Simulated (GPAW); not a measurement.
Planning a run of GPAW 26.7.0 on BeSe (honeycomb monolayer). The input:

```python
import json
import numpy as np
from gpaw.mpi import world
from gpaw.response.g0w0 import G0W0

gw = G0W0('full.gpw',
    filename='gw',
    kpts=[0, 12, 26],
    bands=(2, 6),
    ecut=30,
    nbands=48,
    truncation='2D',
    integrate_gamma='sphere',
    q0_correction=True,
    frequencies={'type': 'nonlinear', 'domega0': 0.15, 'omega2': 15.0},
    eta=0.1,
    nblocksmax=True)
gw.calculate()
res = {mode: {k: v for k, v in r.items() if k != 'sigma_eskwn'}
       for mode, r in gw.all_results.items()}

if world.rank == 0:
    with open('result.json', 'w') as f:
        json.dump(res, f, default=lambda x: x.tolist())
```

```sh
mpirun -n 8 gpaw python run.py
```

The stored states that it reads are on a 15×15×1 mesh. The cell holds 2 atoms: 1 Be and 1 Se. Cell: a = 3.618 Å, b = 3.618 Å, c = 11.400 Å, α = 90.0°, β = 90.0°, γ = 120.0°. Vacuum lies along c.

Question: How long will it take on 8 MPI ranks of AMD EPYC 7R43, shared host, and how much memory?

It took 2.1 min; on shared hardware allow 63 s to 4.2 min. Peak host memory was 2.8 GiB.

The screening grows as filled bands × empty bands × pairs of k points, times the square of the screening basis for the matrix.

[Paths, hosts, dates, memory and timing lines, banners, echoed tables and standing remarks are left out of the program output.]

[Logs are printed without paths, hosts, clocks, repeated set-up lines and the standing remarks that a program may print on its own settings, such as how far it seeks lower states.]

[Runs of the session that timed out or met a known fault of the program may be left out.]

[Hosts, paths, dates, database ids (printed as entryN), source tags and the programs' standing remarks are cut or masked in the printed files.]
